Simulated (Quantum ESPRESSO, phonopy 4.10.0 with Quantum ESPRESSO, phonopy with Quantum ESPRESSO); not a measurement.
# WS2, 3 layers: zone-centre modes from displaced atoms, part 2 of 2

Is this structure of WS2, 3 layers stable at the zone centre?

Quantum ESPRESSO 7.5; DFT PBEsol+D3, plane waves, GBRV ultrasoft pseudopotentials (first level; the others are named where they enter).

So far. Step 4 (Force constants by phonopy, Quantum ESPRESSO PBEsol+D3 …): The lowest optical mode at Γ lies at 14 cm⁻¹. The 6 lowest optical modes, in which whole layers slide or breathe, lie at 14, 23, 24 and 39 cm⁻¹.

**7. Force constants by phonopy, Quantum ESPRESSO LDA (own cell)**

phonons.py

```python
import numpy as np
import phonopy

ph = phonopy.load('phonopy_disp.yaml', produce_fc=False, is_nac=False)
f = np.load('forces.npy')
ph.forces = f - f.mean(axis=1, keepdims=True)
ph.produce_force_constants()
ph.symmetrize_force_constants()
ph.run_qpoints([[0, 0, 0]])
print('THz', np.round(ph.qpoints.frequencies[0], 3))
ph.set_irreps([0, 0, 0], degeneracy_tolerance=0.05)
ph.show_irreps()
```

Started as:

```sh
$ python phonons.py
```

Worked out from the results:

```yaml
highest_optical_zone_centre_mode_no_lo_to_term: 442.2 cm⁻¹
lowest_optical_zone_centre_mode: 13.55 cm⁻¹
```

No LO-TO term; unit eigenvectors of the mass-weighted matrix. Modes at Γ, with each element's share of the kinetic energy:

```
mode  frequency (cm⁻¹)  W %  S %
   1               0.0   74   26
   2               0.0   74   26
   3               0.0   74   26
   4              13.6   74   26
   5              13.6   74   26
   6              21.7   74   26
   7              23.8   74   26
   8              23.8   74   26
   9              37.3   75   25
  10             298.6    0  100
  11             298.6    0  100
  12             299.6    0  100
  13             299.6    0  100
  14             300.3    0  100
  15             300.3    0  100
  16             358.7   26   74
  17             358.7   26   74
  18             359.9   26   74
  19             359.9   26   74
  20             360.0   26   74
  21             360.0   26   74
  22             419.7    0  100
  23             421.2    0  100
  24             422.6    0  100
  25             439.9   26   74
  26             441.8   26   74
  27             442.2   25   75
```

The highest optical mode goes from 441.1 cm⁻¹ in the first level to 442.2 cm⁻¹, in a cell 0.6 % smaller. The 6 lowest optical modes, in which whole layers slide or breathe, lie at 14, 22, 24 and 37 cm⁻¹.

**8. The two compared: Quantum ESPRESSO PBEsol+D3 GBRV ultrasoft 40 (own cell) and Quantum ESPRESSO LDA JTH PAW 40 (own cell)**

Modes are matched by rank at each shared wavevector, so modes of unlike symmetry can be paired where their order differs.

Worked out from the results:

| Item | Value |
| --- | --- |
| root-mean-square difference | 2.43 cm⁻¹ |
| largest difference | 3.74 cm⁻¹ |

The 12 of 24 modes that differ most. Frequencies side by side:

```
q (reciprocal lattice)  mode  Quantum ESPRESSO PBEsol+D3 GBRV ultrasoft 40 (own cell) (cm⁻¹)  Quantum ESPRESSO LDA JTH PAW 40 (own cell) (cm⁻¹)
                 0 0 0    10                                                           295.8                                              298.6
                 0 0 0    11                                                           295.8                                              298.6
                 0 0 0    12                                                           296.6                                              299.6
                 0 0 0    13                                                           296.6                                              299.6
                 0 0 0    14                                                           297.6                                              300.3
                 0 0 0    15                                                           297.6                                              300.3
                 0 0 0    18                                                           356.9                                              359.9
                 0 0 0    19                                                           356.9                                              359.9
                 0 0 0    20                                                           356.9                                                360
                 0 0 0    21                                                           356.9                                                360
                 0 0 0    22                                                             416                                              419.7
                 0 0 0    23                                                           417.4                                              421.2
```

The largest difference on the solved modes is 3.7 cm⁻¹, 0.85 % of the first level's highest frequency, between 416 and 420 cm⁻¹ as paired by rank.

**9. The ladder**

Results and cost are set side by side.

Optical modes at the zone centre, no LO-TO term; the CPU times of displaced-cell rows hold their relaxation where they had one. Levels:

```
                                                  level  volume (Å³/atom)  highest (cm⁻¹)  median (cm⁻¹)  lowest optical (cm⁻¹)  imaginary modes  CPU time (s)
Quantum ESPRESSO PBEsol+D3 GBRV ultrasoft 40 (own cell)             28.84           441.1            327                   13.8                0         18804
             Quantum ESPRESSO LDA JTH PAW 40 (own cell)             28.66           442.2          329.5                   13.6                0         13499
```

The highest mode spans 441.1 to 442.2 cm⁻¹ over the rows.

**10. Summary of results**

```yaml
space_group_after_relaxation: P-6m2
highest_and_lowest_optical_mode_quantum_espresso_pbesol_d3_gbrv_ultrasoft_40_own_cell: 441 and 14 cm⁻¹
highest_and_lowest_optical_mode_quantum_espresso_lda_jth_paw_40_own_cell: 442 and 14 cm⁻¹
highest_optical_zone_centre_mode_no_lo_to_term_first_level: 441.1 cm⁻¹
```

**Reading.** With Quantum ESPRESSO PBEsol+D3 the optical modes of WS2 at the zone centre run from 14 to 441 cm⁻¹, so it is stable at Γ. Each in its own relaxed cell, Quantum ESPRESSO LDA JTH PAW 40 misses Quantum ESPRESSO PBEsol+D3 GBRV ultrasoft 40 by 0.55 % of its highest frequency (root mean square). The rigid-layer modes lie at 14, 23, 24 and 39 cm⁻¹ with PBEsol+D3; 14, 22, 24 and 37 cm⁻¹ with LDA. The shear modes among them rest on in-plane shifts of a few thousandths of an Å and are less sure than the breathing modes. Where modes are paired by rank, a crossing of modes can hide larger changes than these shares show. No row of the table has an imaginary mode at the zone centre; other wavevectors were not solved. These are harmonic frequencies at zero temperature: anharmonic shifts and linewidths and thermal expansion are left out. Spin-orbit coupling is left out, which can matter for the heavy elements here. The sheet is repeated along c with vacuum between and no cut of the Coulomb interaction. The slab follows the bulk's usual stacking. Volumes include the vacuum, so their changes are changes of area. Without a dispersion term the binding between layers is left to the functional's own error: LDA binds by chance, gradient-corrected functionals hardly bind.

Source: calculation with phonopy 4.10.0 with Quantum ESPRESSO.

Measured cost of this study's runs, whether or not they are used above (Quantum ESPRESSO, WS2, 9 atoms, k-mesh 9×9×1), all on 16 threads of Arm Neoverse V2, shared host:

| run | level | supercell | wall time |
| --- | --- | --- | --- |
| relax cell and atoms | PBEsol+D3 | – | 11 min |
| forces on displaced supercells | PBEsol+D3 | 1×1×1 | 8.2 min |
| forces on displaced supercells | LDA | 1×1×1 | 6.6 min |

[Host names and launcher messages were left out of these logs when they were recorded.]

[Logs are printed without paths, hosts, clocks, repeated set-up lines and the standing remarks that a program may print on its own settings, such as how far it seeks lower states.]

[Hosts, paths, dates, database ids (printed as entryN), source tags and the programs' standing remarks are cut or masked in the printed files.]
